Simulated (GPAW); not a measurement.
# How the k mesh moves the magnetism of Ru/1 ML Cr on Ru(0001), hcp site, 2 substrate layers

Aim: see how far moments and order energies of Ru/1 ML Cr on Ru(0001), hcp site, 2 substrate layers move with the k mesh, and what each rung costs.

Main program and level: GPAW 26.7.0; PBE; plane waves with GPAW's PAW setups, scalar-relativistic.

### Step 1. The structure

The cell holds 4 atoms: 3 Ru and 1 Cr. Its edges and angles: a = 2.706 Å, b = 2.706 Å, c = 20.380 Å, α = 90.0°, β = 90.0°, γ = 120.0°. pseudomorphic film on the substrate's lattice, hard-sphere layer spacings, unrelaxed, 14 A of vacuum. Vacuum lies along c.

### Step 2. Rung 1 (mesh 4×4×1), start ferro +

The ladder starts at a coarse mesh; cost grows with the number of points.

Contents of order1.py:

```python
import json
import numpy as np
from ase import Atoms
from ase.parallel import paropen, parprint
from gpaw import GPAW

atoms = Atoms(['Ru', 'Ru', 'Cr', 'Ru'],
    cell=[[2.7058, 0.0, 0.0],
         [-1.3529, 2.343292, 0.0],
         [0.0, 0.0, 20.379682]],
    scaled_positions=[[0.0, 0.0, 0.343479],
         [0.666667, 0.333333, 0.448533],
         [0.0, 0.0, 0.552527],
         [0.666667, 0.333333, 0.656521]],
    pbc=True,
    magmoms=[0.0, 0.0, 2.5, 0.0])
atoms.calc = GPAW(mode={'name': 'pw', 'ecut': 550},
    xc='PBE',
    kpts={'size': (4, 4, 1), 'gamma': True},
    occupations={'name': 'fermi-dirac', 'width': 0.1},
    convergence={'density': 1e-05, 'energy': 1e-05},
    maxiter=200,
    symmetry={'tolerance': 1e-4},
    txt='order1.txt')
e = atoms.get_potential_energy(force_consistent=True)
res = {'free_energy': e, 'energy_sigma0': atoms.get_potential_energy(), 'fermi_energy': atoms.calc.get_fermi_level()}
res['moments'] = atoms.get_magnetic_moments().tolist()
res['total'] = atoms.get_magnetic_moment()
parprint('site moments (muB):', np.round(res['moments'], 3))
parprint(f"total moment: {res['total']:.3f} muB")
parprint(f'free energy: {e:.6f} eV')
atoms.calc.write('order1.gpw')
with paropen('results.json', 'w') as f:
    json.dump(res, f)
```

Run with:

```sh
OMP_NUM_THREADS=1 mpirun -n 4 gpaw python order1.py > order1.log
```

Numbers of over 12 decimals in the logs are rounded to 6 here.

Log:

```text
AssertionError: {'density': np.True_, 'energy': np.False_, 'eigenstates': True}

--- order1.txt ---
Input parameters:
  mode=PW(ecut=550),
  convergence={'density': 1e-05, 'energy': 1e-05},
  kpts=MonkhorstPack(size=(4, 4, 1), gamma=True),
  maxiter=200,
  occupations=Occupations(name='fermi-dirac', width=0.1),
  symmetry=Symmetry(tolerance=0.0001),
  xc=XC(name='PBE')

Diagonalizing LCAO Hamiltonian
Converting LCAO to pw mode

           Ru

       Cr

           Ru

       Ru

Atoms  # Å, Bohr magnetons
|   | symbol |        x |        y |         z |    initial magnetic moments |
|---|--------|----------|----------|-----------|-----------------------------|
| 0 |     Ru | 0.000000 | 0.000000 |  6.999993 | ( 0.0000,  0.0000,  0.0000) |
| 1 |     Ru | 1.352901 | 0.781097 |  9.140960 | ( 0.0000,  0.0000,  0.0000) |
| 2 |     Cr | 0.000000 | 0.000000 | 11.260325 | ( 0.0000,  0.0000,  2.5000) |
| 3 |     Ru | 1.352901 | 0.781097 | 13.379689 | ( 0.0000,  0.0000,  0.0000) |

Number of symmetries: 6

BZ-sampling:
  Number of BZ points: 16
  Number of IBZ points: 4

  Monkhorst-Pack size: [4, 4, 1]
  Monkhorst-Pack shift: [0.125, 0.125, 0.0]

Plane wave coefficients: 3798
Cutoff: 550.0 eV

Spin-components: 2 (collinear spins)
Bands:           38
Projectors:      24
Spin-degeneracy: 1
Datatype:        complex128

Parallelization:
  kpt:    4
  domain: 1
  band:   1

Density:
  Valence electrons: 54.0
  Components: 2
  Grid points: [ 15  15 112]
  Charge: 0.0  # |e|

Potential:
  Grid points: [ 15  15 112]

[... setups left out ...]
Reference energy: -398317.752398  # eV

convergence criteria:
- Maximum integral of absolute [dens]ity change: 1e-05 electrons / valence electron
- Maximum [total energy] change in last 3 cyles: 1e-05 eV / valence electron
- Maximum integral of absolute [eigenst]ate change: 4e-08 eV^2 / valence electron
maximum number of iterations: 200

SCF iterations
|iter     |      energy | eigst |  dens |  magmom |
|---------|-------------|-------|-------|---------|
|iter:   1|       0s |  -49.164108 | +0.23 |       |  +2.4866|
|iter:   2|       1s |  -61.187114 | -0.15 | -0.62 |  +2.4135|
|iter:   3|       1s |  -38.844335 | -0.77 | -0.60 |  +2.3990|
|iter:   4|       1s |  -37.354322 | -1.95 | -0.96 |  +2.3696|
|iter:   5|       1s |  -38.518914 | -1.51 | -1.02 |  +2.2334|
|iter:   6|       2s |  -36.800824 | -1.41 | -0.99 |  +2.1750|
[...]
[... 33 iterations left out ...]
[...]
|iter:  49|      17s |  -35.788734 | -5.72 | -2.82 |  -0.1581|
|iter:  50|      17s |  -35.801276 | -6.29 | -3.18 |  -0.1582|
|iter:  51|      18s |  -35.806968 | -5.73 | -3.44 |  -0.1586|
|iter:  52|      18s |  -35.809076 | -6.22 | -3.14 |  -0.1589|
|iter:  53|      19s |  -35.809334 | -7.90c| -4.61 |  -0.1584|
```

It took 34 s on 4 MPI ranks of Intel Xeon 6975P-C (Granite Rapids), shared host; peak memory 0.93 GiB.

The run ended with an error.

The program's message: “AssertionError: {'density': np.True_, 'energy': np.False_, 'eigenstates': True}”

### Step 3. Rung 1 (mesh 4×2×1), start antiferro q=(0,1/2,0) +-

The second start gives the energy difference between the two end states, the quantity that is followed up the ladder. Its q is in fractions of the reciprocal vectors of the first run's cell.

Contents of order2.py:

```python
import json
import numpy as np
from ase import Atoms
from ase.parallel import paropen, parprint
from gpaw import GPAW

atoms = Atoms(['Ru', 'Ru', 'Ru', 'Ru', 'Cr', 'Cr', 'Ru', 'Ru'],
    cell=[[2.7058, 0.0, 0.0],
         [-2.7058, 4.686584, 0.0],
         [0.0, 0.0, 20.379682]],
    scaled_positions=[[0.0, 0.0, 0.343479],
         [0.0, 0.5, 0.343479],
         [0.666667, 0.1666665, 0.448533],
         [0.666667, 0.6666665, 0.448533],
         [0.0, 0.0, 0.552527],
         [0.0, 0.5, 0.552527],
         [0.666667, 0.1666665, 0.656521],
         [0.666667, 0.6666665, 0.656521]],
    pbc=True,
    magmoms=[0.0, 0.0, 0.0, 0.0, 2.5, -2.5, 0.0, 0.0])
atoms.calc = GPAW(mode={'name': 'pw', 'ecut': 550},
    xc='PBE',
    kpts={'size': (4, 2, 1), 'gamma': True},
    occupations={'name': 'fermi-dirac', 'width': 0.1},
    convergence={'density': 1e-05, 'energy': 1e-05},
    maxiter=200,
    symmetry={'tolerance': 1e-4},
    txt='order2.txt')
e = atoms.get_potential_energy(force_consistent=True)
res = {'free_energy': e, 'energy_sigma0': atoms.get_potential_energy(), 'fermi_energy': atoms.calc.get_fermi_level()}
res['moments'] = atoms.get_magnetic_moments().tolist()
res['total'] = atoms.get_magnetic_moment()
parprint('site moments (muB):', np.round(res['moments'], 3))
parprint(f"total moment: {res['total']:.3f} muB")
parprint(f'free energy: {e:.6f} eV')
atoms.calc.write('order2.gpw')
with paropen('results.json', 'w') as f:
    json.dump(res, f)
```

Run with:

```sh
OMP_NUM_THREADS=1 mpirun -n 4 gpaw python order2.py > order2.log
```

Log:

```text
site moments (muB): [ 0.017 -0.017 -0.023  0.023  1.314 -1.314 -0.208  0.208]
total moment: -0.000 muB
free energy: -71.907855 eV

--- order2.txt ---
Input parameters:
  mode=PW(ecut=550),
  convergence={'density': 1e-05, 'energy': 1e-05},
  kpts=MonkhorstPack(size=(4, 2, 1), gamma=True),
  maxiter=200,
  occupations=Occupations(name='fermi-dirac', width=0.1),
  symmetry=Symmetry(tolerance=0.0001),
  xc=XC(name='PBE')

Diagonalizing LCAO Hamiltonian
Converting LCAO to pw mode

            Ru
              Ru

        Cr
          Cr
            Ru
              Ru

        Ru
          Ru

Atoms  # Å, Bohr magnetons
|   | symbol |         x |        y |         z |    initial magnetic moments |
|---|--------|-----------|----------|-----------|-----------------------------|
| 0 |     Ru |  0.000000 | 0.000000 |  6.999993 | ( 0.0000,  0.0000,  0.0000) |
| 1 |     Ru | -1.352900 | 2.343292 |  6.999993 | ( 0.0000,  0.0000,  0.0000) |
| 2 |     Ru |  1.352901 | 0.781097 |  9.140960 | ( 0.0000,  0.0000,  0.0000) |
| 3 |     Ru |  0.000001 | 3.124389 |  9.140960 | ( 0.0000,  0.0000,  0.0000) |
| 4 |     Cr |  0.000000 | 0.000000 | 11.260325 | ( 0.0000,  0.0000,  2.5000) |
| 5 |     Cr | -1.352900 | 2.343292 | 11.260325 | ( 0.0000,  0.0000, -2.5000) |
| 6 |     Ru |  1.352901 | 0.781097 | 13.379689 | ( 0.0000,  0.0000,  0.0000) |
| 7 |     Ru |  0.000001 | 3.124389 | 13.379689 | ( 0.0000,  0.0000,  0.0000) |

Number of symmetries: 1

BZ-sampling:
  Number of BZ points: 8
  Number of IBZ points: 6

  Monkhorst-Pack size: [4, 2, 1]
  Monkhorst-Pack shift: [0.125, 0.25, 0.0]

Plane wave coefficients: 7596
[...]
Energy contributions:
  Kinetic:         -83.296443
  Coulomb:          44.839084
  Zero:             -0.816497
  External:          0.000000
  Xc:              -32.239270
  Entropy:          -0.394729
  Spinorbit:         0.000000
  ----------------------------
  Free energy:     -71.907855
  Extrapolated:    -71.710490

dipole moment: (-3.186601, -35.335565, 0.020410)  # |e|*Ang

Total magnetic moment: (0.000000, 0.000000, -0.000012)

Local magnetic moments
|        x |        y |         z |
|----------|----------|-----------|
| 0.000000 | 0.000000 |  0.016886 |  # Ru   0
| 0.000000 | 0.000000 | -0.016881 |  # Ru   1
| 0.000000 | 0.000000 | -0.022723 |  # Ru   2
| 0.000000 | 0.000000 |  0.022721 |  # Ru   3
| 0.000000 | 0.000000 |  1.314121 |  # Cr   4
| 0.000000 | 0.000000 | -1.314112 |  # Cr   5
| 0.000000 | 0.000000 | -0.207745 |  # Ru   6
| 0.000000 | 0.000000 |  0.207720 |  # Ru   7

Fermi level: 2.487
Eigenvalues  # (at kpt = [0.000, 0.000, 0.000])
| band index |      eig [eV] | occ [0-1] |      eig [eV] | occ [0-1] |
|------------|---------------|-----------|---------------|-----------|
|          0 |       -70.329 |     1.000 |       -70.329 |     1.000 |
|        ... |               |           |               |           |
|         45 |         1.293 |     1.000 |         1.293 |     1.000 |
|         46 |         1.592 |     1.000 |         1.592 |     1.000 |
|         47 |         1.673 |     1.000 |         1.673 |     1.000 |
|         48 |         1.738 |     0.999 |         1.738 |     0.999 |
[...]
|         58 |         3.570 |     0.000 |         3.570 |     0.000 |
|         59 |         3.634 |     0.000 |         3.634 |     0.000 |
|         60 |         3.695 |     0.000 |         3.695 |     0.000 |
|        ... |               |           |               |           |
|         68 |         4.823 |     0.000 |         4.823 |     0.000 |

No gap
No difference between direct/indirect transitions

[key lines of the parts left out:]
Converged in 41 steps
```

Wall time 71 s (4 MPI ranks); peak memory 1.4 GiB; 4.7 min of CPU time.

Spin moment in the augmentation sphere by atom:

```
atom  spin moment in the augmentation sphere (μB)
 Ru1                                         0.02
 Ru2                                        -0.02
 Ru3                                        -0.02
 Ru4                                         0.02
 Cr5                                         1.31
 Cr6                                        -1.31
 Ru7                                        -0.21
 Ru8                                         0.21
```

Read from the output:

```yaml
magnetization: 0 μB
final_state: antiferromagnetic
```

After 41 cycles the largest moment stands at 1.31 μB.

### Step 4. Rung 2 (mesh 6×6×1), start ferro +

order1.py is the script of step 2 with these lines changed:

```diff
@@ -18,3 +18,3 @@
     xc='PBE',
-    kpts={'size': (4, 4, 1), 'gamma': True},
+    kpts={'size': (6, 6, 1), 'gamma': True},
     occupations={'name': 'fermi-dirac', 'width': 0.1},
```

Run with:

```sh
OMP_NUM_THREADS=1 mpirun -n 4 gpaw python order1.py > order1.log
```

Log:

```text
site moments (muB): [-0.  0. -0.  0.]
total moment: -0.000 muB
free energy: -35.709635 eV

--- order1.txt ---
Input parameters:
  mode=PW(ecut=550),
  convergence={'density': 1e-05, 'energy': 1e-05},
  kpts=MonkhorstPack(size=(6, 6, 1), gamma=True),
  maxiter=200,
  occupations=Occupations(name='fermi-dirac', width=0.1),
  symmetry=Symmetry(tolerance=0.0001),
  xc=XC(name='PBE')

Diagonalizing LCAO Hamiltonian
[...]
|         23 |         0.755 |     1.000 |         0.755 |     1.000 |
|         24 |         1.364 |     1.000 |         1.364 |     1.000 |
[...]
|         34 |         3.565 |     0.000 |         3.565 |     0.000 |
|         35 |         3.947 |     0.000 |         3.947 |     0.000 |
|         36 |         3.947 |     0.000 |         3.947 |     0.000 |
|         37 |         6.955 |     0.000 |         6.955 |     0.000 |

No gap
No difference between direct/indirect transitions

[key lines of the parts left out:]
Free energy:     -35.709635
Converged in 44 steps
dipole moment: (-1.593207, -17.702222, 0.018509)  # |e|*Ang
Fermi level: 2.376
```

Run time: 28 s. Hardware: 4 MPI ranks; peak memory 0.96 GiB.

This step gave:

```yaml
final_state: non-magnetic
```

After 44 cycles the seed has died away: no moment is left.

### Step 5. Rung 2 (mesh 6×3×1), start antiferro q=(0,1/2,0) +-

order2.py is the script of step 3 with these lines changed:

```diff
@@ -22,3 +22,3 @@
     xc='PBE',
-    kpts={'size': (4, 2, 1), 'gamma': True},
+    kpts={'size': (6, 3, 1), 'gamma': True},
     occupations={'name': 'fermi-dirac', 'width': 0.1},
```

Run with:

```sh
OMP_NUM_THREADS=1 mpirun -n 4 gpaw python order2.py > order2.log
```

Log:

```text
AssertionError: {'density': np.True_, 'energy': np.False_, 'eigenstates': True}

--- order2.txt ---
Input parameters:
  mode=PW(ecut=550),
  convergence={'density': 1e-05, 'energy': 1e-05},
  kpts=MonkhorstPack(size=(6, 3, 1), gamma=True),
  maxiter=200,
  occupations=Occupations(name='fermi-dirac', width=0.1),
  symmetry=Symmetry(tolerance=0.0001),
  xc=XC(name='PBE')

Diagonalizing LCAO Hamiltonian
Converting LCAO to pw mode

            Ru
              Ru

        Cr
          Cr
            Ru
              Ru

        Ru
          Ru

Atoms  # Å, Bohr magnetons
[...]
[... 172 iterations left out ...]
|iter: 183|     460s |  -71.267661 | -6.05 | -3.56 |  +0.0002|
|iter: 184|     462s |  -71.228590 | -6.50 | -4.02 |  +0.0001|
|iter: 185|     465s |  -71.262792 | -6.29 | -4.00 |  +0.0001|
|iter: 186|     467s |  -71.263061 | -7.13 | -4.05 |  +0.0001|
|iter: 187|     470s |  -71.264665 | -7.68c| -4.49 |  +0.0002|
|iter: 188|     472s |  -71.253668 | -7.62c| -4.53 |  +0.0003|
|iter: 189|     475s |  -71.261491 | -7.86c| -4.80 |  +0.0004|
|iter: 190|     476s |  -71.258763 | -7.76c| -4.86 |  +0.0005|
|iter: 191|     478s |  -71.257670 | -7.65c| -4.99 |  +0.0006|
|iter: 192|     481s |  -71.257473 | -7.90c| -4.99 |  +0.0005|
```

Wall time 8.4 min (4 MPI ranks); peak memory 1.5 GiB.

The run ended with an error.

The program's message: “AssertionError: {'density': np.True_, 'energy': np.False_, 'eigenstates': True}”

### Step 6. Rung 3 (mesh 8×8×1), start ferro +

order1.py is the script of step 4 with these lines changed:

```diff
@@ -18,3 +18,3 @@
     xc='PBE',
-    kpts={'size': (6, 6, 1), 'gamma': True},
+    kpts={'size': (8, 8, 1), 'gamma': True},
     occupations={'name': 'fermi-dirac', 'width': 0.1},
```

Run with:

```sh
OMP_NUM_THREADS=1 mpirun -n 4 gpaw python order1.py > order1.log
```

Log:

```text
AssertionError: {'density': np.True_, 'energy': np.False_, 'eigenstates': True}

--- order1.txt ---
Input parameters:
  mode=PW(ecut=550),
  convergence={'density': 1e-05, 'energy': 1e-05},
  kpts=MonkhorstPack(size=(8, 8, 1), gamma=True),
  maxiter=200,
  occupations=Occupations(name='fermi-dirac', width=0.1),
  symmetry=Symmetry(tolerance=0.0001),
  xc=XC(name='PBE')

Diagonalizing LCAO Hamiltonian
Converting LCAO to pw mode

           Ru

       Cr

           Ru

       Ru

Atoms  # Å, Bohr magnetons
[...]
[... 21 iterations left out ...]
|iter:  32|      19s |  -35.555906c| -6.90 | -3.96 |  -0.0004|
|iter:  33|      20s |  -35.555962c| -7.14 | -3.91 |  -0.0006|
|iter:  34|      20s |  -35.555952c| -7.58c| -4.13 |  -0.0004|
|iter:  35|      21s |  -35.555604c| -7.76c| -4.35 |  -0.0005|
|iter:  36|      21s |  -35.556226 | -7.74c| -4.88 |  -0.0004|
|iter:  37|      22s |  -35.558274 | -7.99c| -5.01c|  -0.0003|
|iter:  38|      23s |  -35.556552 | -7.61c| -4.74 |  -0.0002|
|iter:  39|      23s |  -35.557611 | -6.45 | -4.32 |  -0.0002|
|iter:  40|      24s |  -35.557259 | -6.61 | -3.22 |  -0.0001|
|iter:  41|      24s |  -35.556377 | -7.54c| -4.69 |  -0.0002|
```

It took 39 s on 4 MPI ranks; peak memory 0.97 GiB.

The run ended with an error.

The program's message: “AssertionError: {'density': np.True_, 'energy': np.False_, 'eigenstates': True}”

### Step 7. Rung 3 (mesh 8×4×1), start antiferro q=(0,1/2,0) +-

order2.py is the script of step 5 with these lines changed:

```diff
@@ -22,3 +22,3 @@
     xc='PBE',
-    kpts={'size': (6, 3, 1), 'gamma': True},
+    kpts={'size': (8, 4, 1), 'gamma': True},
     occupations={'name': 'fermi-dirac', 'width': 0.1},
```

Run with:

```sh
OMP_NUM_THREADS=1 mpirun -n 4 gpaw python order2.py > order2.log
```

Log:

```text
site moments (muB): [ 0.016 -0.016 -0.026  0.026  0.91  -0.91  -0.062  0.062]
total moment: -0.000 muB
free energy: -71.335408 eV

--- order2.txt ---
Input parameters:
  mode=PW(ecut=550),
  convergence={'density': 1e-05, 'energy': 1e-05},
  kpts=MonkhorstPack(size=(8, 4, 1), gamma=True),
  maxiter=200,
  occupations=Occupations(name='fermi-dirac', width=0.1),
  symmetry=Symmetry(tolerance=0.0001),
  xc=XC(name='PBE')

[...]
|         48 |         1.647 |     0.999 |         1.647 |     0.999 |
[...]
|         58 |         3.522 |     0.000 |         3.522 |     0.000 |
|         59 |         3.528 |     0.000 |         3.528 |     0.000 |
|         60 |         3.575 |     0.000 |         3.575 |     0.000 |
|        ... |               |           |               |           |
|         68 |         4.653 |     0.000 |         4.653 |     0.000 |

No gap
No difference between direct/indirect transitions

[key lines of the parts left out:]
Free energy:     -71.335408
Converged in 51 steps
dipole moment: (-3.206841, -35.340392, 0.031883)  # |e|*Ang
Fermi level: 2.390
```

The job ended after 3.7 min (4 MPI ranks; peak memory 1.6 GiB).

Numbers from this step:

```
magnetization  : 0 μB
final state    : antiferromagnetic
largest moment : 0.9103 μB
```

The largest moment moves by -0.40 μB from rung 1, at 3.2 times its CPU time.

### Step 8. Rung 4 (mesh 10×10×1), start ferro +

order1.py is the script of step 6 with these lines changed:

```diff
@@ -18,3 +18,3 @@
     xc='PBE',
-    kpts={'size': (8, 8, 1), 'gamma': True},
+    kpts={'size': (10, 10, 1), 'gamma': True},
     occupations={'name': 'fermi-dirac', 'width': 0.1},
```

Run with:

```sh
OMP_NUM_THREADS=1 mpirun -n 4 gpaw python order1.py > order1.log
```

Log:

```text
site moments (muB): [-0. -0.  0. -0.]
total moment: -0.000 muB
free energy: -35.715366 eV

--- order1.txt ---
Input parameters:
  mode=PW(ecut=550),
  convergence={'density': 1e-05, 'energy': 1e-05},
  kpts=MonkhorstPack(size=(10, 10, 1), gamma=True),
  maxiter=200,
  occupations=Occupations(name='fermi-dirac', width=0.1),
  symmetry=Symmetry(tolerance=0.0001),
  xc=XC(name='PBE')

Diagonalizing LCAO Hamiltonian
[...]
|         23 |         0.737 |     1.000 |         0.737 |     1.000 |
|         24 |         1.356 |     1.000 |         1.356 |     1.000 |
[...]
|         34 |         3.567 |     0.000 |         3.567 |     0.000 |
|         35 |         3.940 |     0.000 |         3.940 |     0.000 |
|         36 |         3.940 |     0.000 |         3.940 |     0.000 |
|         37 |         6.965 |     0.000 |         6.965 |     0.000 |

No gap
No difference between direct/indirect transitions

[key lines of the parts left out:]
Free energy:     -35.715366
Converged in 34 steps
dipole moment: (-1.610830, -17.681601, 0.021099)  # |e|*Ang
Fermi level: 2.404
```

It took 31 s on 4 MPI ranks; peak memory 0.99 GiB.

Numbers from this step:

- final state: non-magnetic

After 34 cycles the seed has died away: no moment is left.

### Step 9. Rung 4 (mesh 10×5×1), start antiferro q=(0,1/2,0) +-

order2.py is the script of step 7 with these lines changed:

```diff
@@ -22,3 +22,3 @@
     xc='PBE',
-    kpts={'size': (8, 4, 1), 'gamma': True},
+    kpts={'size': (10, 5, 1), 'gamma': True},
     occupations={'name': 'fermi-dirac', 'width': 0.1},
```

Run with:

```sh
OMP_NUM_THREADS=1 mpirun -n 4 gpaw python order2.py > order2.log
```

Log:

```text
site moments (muB): [-0.003  0.003 -0.031  0.031  0.861 -0.861 -0.061  0.061]
total moment: 0.000 muB
free energy: -71.438195 eV

--- order2.txt ---
Input parameters:
  mode=PW(ecut=550),
  convergence={'density': 1e-05, 'energy': 1e-05},
  kpts=MonkhorstPack(size=(10, 5, 1), gamma=True),
  maxiter=200,
  occupations=Occupations(name='fermi-dirac', width=0.1),
  symmetry=Symmetry(tolerance=0.0001),
  xc=XC(name='PBE')

[...]
|         48 |         1.650 |     0.999 |         1.650 |     0.999 |
[...]
|         58 |         3.521 |     0.000 |         3.521 |     0.000 |
|         59 |         3.529 |     0.000 |         3.529 |     0.000 |
|         60 |         3.569 |     0.000 |         3.569 |     0.000 |
|        ... |               |           |               |           |
|         68 |         4.584 |     0.000 |         4.584 |     0.000 |

No gap
No difference between direct/indirect transitions

[key lines of the parts left out:]
Free energy:     -71.438195
Converged in 49 steps
dipole moment: (-3.219723, -35.344942, 0.038715)  # |e|*Ang
Fermi level: 2.403
```

The job ended after 5.2 min (4 MPI ranks; peak memory 1.8 GiB; 21 min of CPU time).

This step gave:

- magnetization: 0 μB
- final state: antiferromagnetic
- largest moment: 0.8610 μB

This start lies -3.7 meV a seeded atom from the first; its largest moment is 0.861 μB.

(Continued in part 2 of 2.)

[Logs and program files are shortened in this print: banners, set-up blocks, solver, clock and traceback lines can be left out without a mark of their own.]

[Logs are printed without paths, hosts, clocks, repeated set-up lines and the standing remarks that a program may print on its own settings, such as how far it seeks lower states.]

[Hosts, paths, dates, database ids (printed as entryN), source tags and the programs' standing remarks are cut or masked in the printed files.]

[Where a cell is said to come from a database of computed structures, the database is the Materials Project.]
